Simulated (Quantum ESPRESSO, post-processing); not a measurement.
# 2H-WSeTe, 1 layer: a series in biaxial strain, part 8 of 8

What law, if any, do the results for 2H-WSeTe, 1 layer follow against biaxial strain?

Quantum ESPRESSO 7.5; plane-wave DFT, PBE, GBRV ultrasoft pseudopotentials.

So far. Step 9 (Relaxing the ions, -3 %): The relaxation lowers the energy by 10 meV an atom. Step 12 (Relaxation with pw.x, 3 %): The relaxation lowers the energy by 7 meV an atom.

### Step 15. Relaxing the ions, 4 %

Level of this step: plane-wave DFT, PBE, GBRV ultrasoft pseudopotentials (Quantum ESPRESSO 7.5).

File m8.relax.in:

```
&control
  prefix = 'm8.relax'
  outdir = './out'
  pseudo_dir = './pseudo'
  nstep = 40
  forc_conv_thr = 0.0003
  calculation = 'relax'
  tstress = .true.
/
&system
  ibrav = 0
  nat = 3
  ntyp = 3
  ecutwfc = 50
  ecutrho = 250
  occupations = 'smearing'
  smearing = 'fd'
  degauss = 0.002
/
&electrons
  conv_thr = 1e-09
  mixing_beta = 0.4
  electron_maxstep = 120
  mixing_mode = 'plain'
/
&ions
/
ATOMIC_SPECIES
  Te  127.6000  te_pbe_v1.uspp.F.UPF
  W   183.8400  w_pbe_v1.2.uspp.F.UPF
  Se  78.9710  se_pbe_v1.uspp.F.UPF
CELL_PARAMETERS angstrom
  3.57765409976000 0.00000000000000 0.00000000000000
  -1.78882704936000 3.09833933656000 0.00000000000000
  0.00000000000000 0.00000000000000 18.85754675600000
ATOMIC_POSITIONS crystal
  Te  0.333333333300 0.666666666700 0.407024991700
  W   0.000000000000 0.000000000000 0.506884011700
  Se  0.333333333300 0.666666666700 0.592940233700
K_POINTS automatic
  12 12 1 0 0 0
```

On the command line:

```console
$ OMP_NUM_THREADS=1 mpirun -n 4 pw.x -nk 4 -in m8.relax.in > m8.relax.out
```

The program printed:

```text
[banner, memory and clock lines left out]
Program PWSCF v.7.5 starts
[...]
Message from routine setup:
[...]
number of electrons       =        26.00
     number of Kohn-Sham states=           17
     kinetic-energy cutoff     =      50.0000  Ry
     charge density cutoff     =     250.0000  Ry
[...]
number of k points=    19  Fermi-Dirac smearing, width (Ry)=  0.0020
[...]
Dense  grid:    93911 G-vectors     FFT dimensions: (  36,  36, 180)
[...]
negative rho (up, down):  6.264E-02 0.000E+00
     Starting wfcs are   21 randomized atomic wfcs
[...]
negative rho (up, down):  6.436E-02 0.000E+00
[...]
estimated scf accuracy    <       0.10251860 Ry
[...]
negative rho (up, down):  6.476E-02 0.000E+00
[...]
estimated scf accuracy    <       0.22041226 Ry
[...]
negative rho (up, down):  6.626E-02 0.000E+00
[...]
estimated scf accuracy    <       0.01762782 Ry
[...]
negative rho (up, down):  6.724E-02 0.000E+00
[...]
estimated scf accuracy    <       0.00111196 Ry
[...]
negative rho (up, down):  6.734E-02 0.000E+00
[...]
estimated scf accuracy    <       0.00060898 Ry
[...]
negative rho (up, down):  6.737E-02 0.000E+00
[...]
estimated scf accuracy    <       0.00011188 Ry
[...]
negative rho (up, down):  6.734E-02 0.000E+00
[...]
estimated scf accuracy    <       0.00003334 Ry
[...]
negative rho (up, down):  6.728E-02 0.000E+00
[...]
estimated scf accuracy    <       0.00000048 Ry
[...]
negative rho (up, down):  6.723E-02 0.000E+00
[...]
estimated scf accuracy    <       0.00000005 Ry
[...]
negative rho (up, down):  6.722E-02 0.000E+00
[...]
estimated scf accuracy    <          9.5E-09 Ry
[...]
negative rho (up, down):  6.722E-02 0.000E+00
[...]
estimated scf accuracy    <          7.1E-09 Ry
[...]
negative rho (up, down):  6.722E-02 0.000E+00
[...]
estimated scf accuracy    <          1.2E-09 Ry
[...]
negative rho (up, down):  6.722E-02 0.000E+00
[...]
the Fermi energy is     0.6092 ev
!    total energy              =    -229.29044875 Ry
     estimated scf accuracy    <          8.8E-11 Ry
     smearing contrib. (-TS)   =      -0.00000000 Ry
     internal energy E=F+TS    =    -229.29044875 Ry
[...]
one-electron contribution =    -777.50782790 Ry
     hartree contribution      =     389.00317101 Ry
     xc contribution           =     -85.22087170 Ry
     ewald contribution        =     244.43507985 Ry
     convergence has been achieved in  13 iterations
     negative rho (up, down):  6.722E-02 0.000E+00
[...]
Total force =     0.039678     Total SCF correction =     0.000034
[...]
negative rho (up, down):  6.722E-02 0.000E+00
[...]
negative rho (up, down):  6.725E-02 0.000E+00
[...]
negative rho (up, down):  6.725E-02 0.000E+00
[...]
estimated scf accuracy    <       0.00008774 Ry
[...]
negative rho (up, down):  6.724E-02 0.000E+00
[...]
estimated scf accuracy    <       0.00013002 Ry
[...]
negative rho (up, down):  6.724E-02 0.000E+00
[...]
estimated scf accuracy    <       0.00001487 Ry
[...]
negative rho (up, down):  6.724E-02 0.000E+00
[...]
estimated scf accuracy    <       0.00001045 Ry
[...]
negative rho (up, down):  6.724E-02 0.000E+00
[...]
estimated scf accuracy    <       0.00000061 Ry
[...]
negative rho (up, down):  6.724E-02 0.000E+00
[...]
estimated scf accuracy    <       0.00000007 Ry
[...]
negative rho (up, down):  6.724E-02 0.000E+00
[...]
estimated scf accuracy    <       0.00000002 Ry
[...]
negative rho (up, down):  6.724E-02 0.000E+00
[...]
estimated scf accuracy    <          1.1E-09 Ry
[...]
negative rho (up, down):  6.724E-02 0.000E+00
[...]
the Fermi energy is     0.5977 ev
!    total energy              =    -229.29180925 Ry
     estimated scf accuracy    <          6.2E-11 Ry
     smearing contrib. (-TS)   =      -0.00000000 Ry
     internal energy E=F+TS    =    -229.29180925 Ry
[...]
one-electron contribution =    -780.46479628 Ry
     hartree contribution      =     390.47401434 Ry
     xc contribution           =     -85.24139970 Ry
     ewald contribution        =     245.94037240 Ry
     convergence has been achieved in   9 iterations
     negative rho (up, down):  6.724E-02 0.000E+00
[...]
Total force =     0.028822     Total SCF correction =     0.000019
[...]
negative rho (up, down):  6.724E-02 0.000E+00
[...]
negative rho (up, down):  6.726E-02 0.000E+00
[...]
negative rho (up, down):  6.726E-02 0.000E+00
[...]
estimated scf accuracy    <       0.00010704 Ry
[...]
negative rho (up, down):  6.725E-02 0.000E+00
[...]
estimated scf accuracy    <       0.00015678 Ry
[...]
negative rho (up, down):  6.725E-02 0.000E+00
[...]
estimated scf accuracy    <       0.00001806 Ry
[...]
negative rho (up, down):  6.725E-02 0.000E+00
[...]
estimated scf accuracy    <       0.00001199 Ry
[...]
negative rho (up, down):  6.725E-02 0.000E+00
[...]
estimated scf accuracy    <       0.00000068 Ry
[...]
negative rho (up, down):  6.725E-02 0.000E+00
[...]
estimated scf accuracy    <       0.00000009 Ry
[...]
negative rho (up, down):  6.725E-02 0.000E+00
[...]
estimated scf accuracy    <       0.00000003 Ry
[...]
negative rho (up, down):  6.725E-02 0.000E+00
[...]
estimated scf accuracy    <          1.0E-09 Ry
[...]
negative rho (up, down):  6.725E-02 0.000E+00
[...]
estimated scf accuracy    <          1.4E-10 Ry
[...]
negative rho (up, down):  6.725E-02 0.000E+00
[...]
the Fermi energy is     0.5848 ev
!    total energy              =    -229.29280181 Ry
     estimated scf accuracy    <          3.3E-11 Ry
     smearing contrib. (-TS)   =      -0.00000000 Ry
     internal energy E=F+TS    =    -229.29280181 Ry
[...]
one-electron contribution =    -783.74225234 Ry
     hartree contribution      =     392.10393094 Ry
     xc contribution           =     -85.26453750 Ry
     ewald contribution        =     247.61005709 Ry
     convergence has been achieved in  10 iterations
     negative rho (up, down):  6.725E-02 0.000E+00
[...]
Total force =     0.016267     Total SCF correction =     0.000023
[...]
negative rho (up, down):  6.725E-02 0.000E+00
[...]
negative rho (up, down):  6.726E-02 0.000E+00
[...]
negative rho (up, down):  6.726E-02 0.000E+00
[...]
estimated scf accuracy    <       0.00018475 Ry
[...]
negative rho (up, down):  6.725E-02 0.000E+00
[...]
estimated scf accuracy    <       0.00027297 Ry
[...]
negative rho (up, down):  6.724E-02 0.000E+00
[...]
estimated scf accuracy    <       0.00002351 Ry
[...]
negative rho (up, down):  6.724E-02 0.000E+00
[...]
estimated scf accuracy    <       0.00002200 Ry
[...]
negative rho (up, down):  6.724E-02 0.000E+00
[...]
estimated scf accuracy    <       0.00000100 Ry
[...]
negative rho (up, down):  6.724E-02 0.000E+00
[...]
estimated scf accuracy    <       0.00000017 Ry
[...]
negative rho (up, down):  6.724E-02 0.000E+00
[...]
estimated scf accuracy    <       0.00000006 Ry
[...]
negative rho (up, down):  6.724E-02 0.000E+00
[...]
estimated scf accuracy    <          2.2E-09 Ry
[...]
negative rho (up, down):  6.724E-02 0.000E+00
[...]
estimated scf accuracy    <          1.0E-10 Ry
[...]
negative rho (up, down):  6.724E-02 0.000E+00
[...]
the Fermi energy is     0.5678 ev
!    total energy              =    -229.29324464 Ry
     estimated scf accuracy    <          6.2E-12 Ry
     smearing contrib. (-TS)   =      -0.00000000 Ry
     internal energy E=F+TS    =    -229.29324463 Ry
[...]
one-electron contribution =    -787.99122102 Ry
     hartree contribution      =     394.21596659 Ry
     xc contribution           =     -85.29512843 Ry
     ewald contribution        =     249.77713822 Ry
     convergence has been achieved in  10 iterations
     negative rho (up, down):  6.724E-02 0.000E+00
[...]
Total force =     0.001025     Total SCF correction =     0.000005
[...]
negative rho (up, down):  6.724E-02 0.000E+00
[...]
negative rho (up, down):  6.724E-02 0.000E+00
[...]
negative rho (up, down):  6.724E-02 0.000E+00
[...]
estimated scf accuracy    <       0.00000051 Ry
[...]
negative rho (up, down):  6.724E-02 0.000E+00
[...]
estimated scf accuracy    <       0.00000069 Ry
[...]
negative rho (up, down):  6.724E-02 0.000E+00
[...]
estimated scf accuracy    <       0.00000003 Ry
[...]
negative rho (up, down):  6.724E-02 0.000E+00
[...]
estimated scf accuracy    <          7.9E-09 Ry
[...]
negative rho (up, down):  6.724E-02 0.000E+00
[...]
estimated scf accuracy    <       0.00000001 Ry
[...]
negative rho (up, down):  6.724E-02 0.000E+00
[...]
estimated scf accuracy    <          2.1E-10 Ry
[...]
negative rho (up, down):  6.724E-02 0.000E+00
[...]
estimated scf accuracy    <          6.5E-11 Ry
[...]
negative rho (up, down):  6.724E-02 0.000E+00
[...]
the Fermi energy is     0.5691 ev
!    total energy              =    -229.29324604 Ry
     estimated scf accuracy    <          2.0E-12 Ry
     smearing contrib. (-TS)   =      -0.00000000 Ry
     internal energy E=F+TS    =    -229.29324604 Ry
[...]
one-electron contribution =    -787.77595282 Ry
     hartree contribution      =     394.10901230 Ry
     xc contribution           =     -85.29356816 Ry
     ewald contribution        =     249.66726264 Ry
     convergence has been achieved in   8 iterations
     negative rho (up, down):  6.724E-02 0.000E+00
[...]
Total force =     0.000153     Total SCF correction =     0.000008
[...]
negative rho (up, down):  6.724E-02 0.000E+00
[...]
```

It took 95 s on 4 MPI ranks of Arm Neoverse V2, shared host; peak memory 1 GiB; 6.3 min of CPU time.

Step by step:

| step | energy less that of the first step (eV) | largest force (eV/Å) |
| --- | --- | --- |
| 1 | 0.0000 | 0.7493 |
| 2 | -0.0185 | 0.5408 |
| 3 | -0.0320 | 0.3016 |
| 4 | -0.0380 | 0.0215 |
| 5 | -0.0381 | 0.0031 |

The atoms that moved most (Å):

| atom | dx | dy | dz | length |
| --- | --- | --- | --- | --- |
| Te1 | 0.000 | 0.000 | 0.053 | 0.053 |
| Se3 | 0.000 | 0.000 | -0.050 | 0.050 |

The relaxed structure:

```
CELL_PARAMETERS angstrom
3.57765 0.00000 0.00000
-1.78883 3.09834 0.00000
0.00000 0.00000 18.85755
ATOMIC_POSITIONS crystal
Te 0.33333 0.66667 0.40983
W 0.00000 0.00000 0.50672
Se 0.33333 0.66667 0.59030
```

The relaxation lowers the energy by 13 meV an atom.

Read from the output:

* free energy: -3119.6935 eV
* Fermi energy: 0.5691 eV

### Step 16. SCF with pw.x, 4 %

File m8.scf.in:

```
&control
  prefix = 'm8.scf'
  outdir = './out'
  pseudo_dir = './pseudo'
  calculation = 'scf'
  tprnfor = .true.
  tefield = .true.
  dipfield = .true.
/
&system
  ibrav = 0
  nat = 3
  ntyp = 3
  ecutwfc = 40
  ecutrho = 200
  occupations = 'smearing'
  smearing = 'fd'
  degauss = 0.002
  edir = 3
  emaxpos = 0.97
  eopreg = 0.04
  eamp = 0.0
  nbnd = 17
/
&electrons
  conv_thr = 1e-09
  mixing_beta = 0.4
  electron_maxstep = 120
  mixing_mode = 'plain'
/
ATOMIC_SPECIES
  Te  127.6000  te_pbe_v1.uspp.F.UPF
  W   183.8400  w_pbe_v1.2.uspp.F.UPF
  Se  78.9710  se_pbe_v1.uspp.F.UPF
CELL_PARAMETERS angstrom
  3.57765409976000 0.00000000000000 0.00000000000000
  -1.78882704936000 3.09833933656000 0.00000000000000
  0.00000000000000 0.00000000000000 18.85754675600000
ATOMIC_POSITIONS crystal
  Te  0.333333333300 0.666666666700 0.409834756400
  W   0.000000000000 0.000000000000 0.506718385100
  Se  0.333333333300 0.666666666700 0.590296095600
K_POINTS automatic
  12 12 1 0 0 0
```

On the command line:

```console
$ OMP_NUM_THREADS=1 mpirun -n 4 pw.x -nk 4 -in m8.scf.in > m8.scf.out
```

The program printed:

```text
[banner, memory and clock lines left out]
Program PWSCF v.7.5 starts
[...]
number of electrons       =        26.00
     number of Kohn-Sham states=           17
     kinetic-energy cutoff     =      40.0000  Ry
     charge density cutoff     =     200.0000  Ry
[...]
number of k points=    74  Fermi-Dirac smearing, width (Ry)=  0.0020
[...]
Dense  grid:    67373 G-vectors     FFT dimensions: (  32,  32, 162)
[...]
negative rho (up, down):  6.582E-02 0.000E+00
[...]
Starting wfcs are   21 randomized atomic wfcs
[...]
negative rho (up, down):  6.688E-02 0.000E+00
[...]
estimated scf accuracy    <       0.10884790 Ry
[...]
negative rho (up, down):  6.706E-02 0.000E+00
[...]
estimated scf accuracy    <       0.49532728 Ry
[...]
negative rho (up, down):  6.803E-02 0.000E+00
[...]
estimated scf accuracy    <       0.01904637 Ry
[...]
negative rho (up, down):  6.843E-02 0.000E+00
[...]
estimated scf accuracy    <       0.00348486 Ry
[...]
negative rho (up, down):  6.883E-02 0.000E+00
[...]
estimated scf accuracy    <       0.00097732 Ry
[...]
negative rho (up, down):  6.891E-02 0.000E+00
[...]
estimated scf accuracy    <       0.00009982 Ry
[...]
negative rho (up, down):  6.886E-02 0.000E+00
[...]
estimated scf accuracy    <       0.00000849 Ry
[...]
negative rho (up, down):  6.883E-02 0.000E+00
[...]
estimated scf accuracy    <       0.00000381 Ry
[...]
negative rho (up, down):  6.880E-02 0.000E+00
[...]
estimated scf accuracy    <       0.00000088 Ry
[...]
negative rho (up, down):  6.879E-02 0.000E+00
[...]
estimated scf accuracy    <       0.00000002 Ry
[...]
negative rho (up, down):  6.879E-02 0.000E+00
[...]
estimated scf accuracy    <       0.00000002 Ry
[...]
negative rho (up, down):  6.879E-02 0.000E+00
[...]
Total length         34.2102 bohr
[...]
estimated scf accuracy    <          2.9E-09 Ry
[...]
negative rho (up, down):  6.879E-02 0.000E+00
[...]
Computed dipole along edir(3) :
        Dipole               -0.0783 Ry au,         -0.1990 Debye
        Dipole field         -0.0007 Ry au,
        Potential amp.        0.0477 Ry
        Total length         34.2102 bohr
[...]
the Fermi energy is     0.5731 ev
!    total energy              =    -229.28795700 Ry
     estimated scf accuracy    <          5.5E-11 Ry
     smearing contrib. (-TS)   =      -0.00000000 Ry
     internal energy E=F+TS    =    -229.28795699 Ry
[...]
one-electron contribution =    -787.74590176 Ry
     hartree contribution      =     394.08491243 Ry
     xc contribution           =     -85.29428485 Ry
     ewald contribution        =     249.66726259 Ry
     electric field correction =       0.00005460 Ry
     convergence has been achieved in  13 iterations
     negative rho (up, down):  6.879E-02 0.000E+00
[...]
Total force =     0.000004     Total SCF correction =     0.000045
[...]
```

The job ended after 49 s (4 MPI ranks; peak memory 0.59 GiB).

Numbers from this step:

```
free energy                          : -3119.6216 eV
Fermi energy                         : 0.5731 eV
dipole along the normal              : -0.04143 e·Å
valence top, on the run's zero       : 0.1891 eV
conduction bottom, on the run's zero : 0.9626 eV
gap by band count                    : 0.7735 eV
```

### Step 17. SCF with pw.x, 4 %

Level of this step: plane-wave DFT, PBE, PseudoDojo fully relativistic norm-conserving pseudopotentials (Quantum ESPRESSO 7.5).

File m8.soc.in:

```
&control
  prefix = 'm8.soc'
  outdir = './out'
  pseudo_dir = './pseudo'
  calculation = 'scf'
  tprnfor = .true.
/
&system
  ibrav = 0
  nat = 3
  ntyp = 3
  ecutwfc = 78
  ecutrho = 312
  occupations = 'smearing'
  smearing = 'fd'
  degauss = 0.002
  noncolin = .true.
  lspinorb = .true.
  nbnd = 52
/
&electrons
  conv_thr = 1e-07
  mixing_beta = 0.4
  electron_maxstep = 120
  mixing_mode = 'plain'
/
ATOMIC_SPECIES
  Te  127.6000  Te.dojo-fr-pbe-0.4-standard.upf
  W   183.8400  W.dojo-fr-pbe-0.4-standard.upf
  Se  78.9710  Se.dojo-fr-pbe-0.4-standard.upf
CELL_PARAMETERS angstrom
  3.57765409976000 0.00000000000000 0.00000000000000
  -1.78882704936000 3.09833933656000 0.00000000000000
  0.00000000000000 0.00000000000000 18.85754675600000
ATOMIC_POSITIONS crystal
  Te  0.333333333300 0.666666666700 0.409834756400
  W   0.000000000000 0.000000000000 0.506718385100
  Se  0.333333333300 0.666666666700 0.590296095600
K_POINTS automatic
  6 6 1 0 0 0
```

On the command line:

```console
$ OMP_NUM_THREADS=1 mpirun -n 4 pw.x -nk 2 -in m8.soc.in > m8.soc.out
```

The program printed:

```text
[banner, memory and clock lines left out]
Program PWSCF v.7.5 starts
[...]
Message from routine setup:
[...]
number of electrons       =        46.00
     number of Kohn-Sham states=           52
     kinetic-energy cutoff     =      78.0000  Ry
     charge density cutoff     =     312.0000  Ry
[...]
number of k points=     7  Fermi-Dirac smearing, width (Ry)=  0.0020
[...]
Dense  grid:   130923 G-vectors     FFT dimensions: (  40,  40, 216)
[...]
negative rho (up, down):  4.190E-05 0.000E+00
     Starting wfcs are   56 randomized atomic wfcs
[...]
negative rho (up, down):  2.285E-05 0.000E+00
[...]
estimated scf accuracy    <       0.09172345 Ry
[...]
negative rho (up, down):  1.831E-05 0.000E+00
[...]
estimated scf accuracy    <       0.17692318 Ry
[...]
negative rho (up, down):  6.359E-06 0.000E+00
[...]
estimated scf accuracy    <       0.00999648 Ry
[...]
negative rho (up, down):  2.428E-06 0.000E+00
[...]
estimated scf accuracy    <       0.00202051 Ry
[...]
negative rho (up, down):  6.836E-07 0.000E+00
[...]
estimated scf accuracy    <       0.00074463 Ry
[...]
negative rho (up, down):  5.630E-08 0.000E+00
[...]
estimated scf accuracy    <       0.00005962 Ry
[...]
estimated scf accuracy    <       0.00000670 Ry
[...]
estimated scf accuracy    <       0.00000119 Ry
[...]
the Fermi energy is     1.4049 ev
!    total energy              =    -604.09690444 Ry
     estimated scf accuracy    <       0.00000005 Ry
     smearing contrib. (-TS)   =      -0.00000002 Ry
     internal energy E=F+TS    =    -604.09690442 Ry
[...]
one-electron contribution =   -2336.10608260 Ry
     hartree contribution      =    1164.87844101 Ry
     xc contribution           =    -130.78304513 Ry
     ewald contribution        =     697.91378230 Ry
     convergence has been achieved in   9 iterations
[...]
Total force =     0.000827     Total SCF correction =     0.001247
[...]
```

The job ended after 63 s (4 MPI ranks; peak memory 1.1 GiB).

Numbers from this step:

| Quantity | Value |
| --- | --- |
| free energy | -8219.1571 eV |
| Fermi energy | 1.405 eV |
| valence top, on the run's zero | 1.072 eV |
| conduction bottom, on the run's zero | 1.741 eV |
| gap by band count | 0.6693 eV |

### Step 18. The series side by side

The series in one table, energies over the lowest:

| biaxial strain | energy (eV) | gap along the path (eV) | upper vacuum level over the valence top of the mesh (eV) | lower vacuum level over that top (eV) | gap with spin-orbit coupling (eV) |
| --- | --- | --- | --- | --- | --- |
| -4 % | 0.1412 | 1.295 | 5.185 | 4.422 | 1.037 |
| -3 % | 0.0786 | 1.327 | 5.199 | 4.447 | 1.056 |
| -2 % | 0.0350 | 1.361 | 5.219 | 4.477 | 1.078 |
| -1 % | 0.0092 | 1.394 | 5.243 | 4.51 | 1.098 |
| 0 % | 0.0000 | 1.353 | 5.27 | 4.548 | 1.061 |
| 1 % | 0.0062 | 1.24 | 5.302 | 4.59 | 0.9475 |
| 2 % | 0.0271 | 1.124 | 5.324 | 4.622 | 0.8439 |
| 3 % | 0.0617 | 0.9415 | 5.271 | 4.582 | 0.7516 |
| 4 % | 0.1092 | 0.7734 | 5.224 | 4.548 | 0.6694 |

### Step 19. Worked from the printed numbers

A parabola through the energies within ±2 % has E = 77.70 eV × ε² -0.189 eV × ε; for the curvature, over A = 10.249 Å² this is 77.70 × 1/10.249 × 16.02 = 121 N/m.

### Step 20. What came out

| Quantity | Value |
| --- | --- |
| C11 + C12 | 121 N/m |
| gap along the path, at -4 % and at 4 % | 1.30, 0.77 eV |
| upper vacuum level over the valence top of the mesh, at -4 % and at 4 % | 5.18, 5.22 eV |
| lower vacuum level over that top, at -4 % and at 4 % | 4.42, 4.55 eV |
| gap with spin-orbit coupling, at -4 % and at 4 % | 1.04, 0.67 eV |

In words: The series holds 9 members; C11 + C12: 121 N/m (PBE, GBRV ultrasoft). The energy is lowest near zero strain. From -4 % to 4 % the gap along the path goes from 1.30 to 0.77 eV by way of 1.39 at -1 %. From -4 % to 4 % the upper vacuum level over the valence top of the mesh goes from 5.18 to 5.22 eV by way of 5.32 at 2 %. From -4 % to 4 % the lower vacuum level over that top goes from 4.42 to 4.55 eV by way of 4.62 at 2 %. From -4 % to 4 % the gap with spin-orbit coupling goes from 1.04 to 0.67 eV by way of 1.10 at -1 %. Semilocal gaps are too small; the 1×1 cell can't ripple over many cells under compression as a free sheet would.

[Logs are printed without paths, hosts, clocks, repeated set-up lines and the standing remarks that a program may print on its own settings, such as how far it seeks lower states.]

[Hosts, paths, dates, database ids (printed as entryN), source tags and the programs' standing remarks are cut or masked in the printed files.]

[Maps of the electrostatic potential energy from the unnamed code leave out the sawtooth potential of an applied field or a dipole correction, so their vacuum need not be flat; planar profiles and work functions include it.]
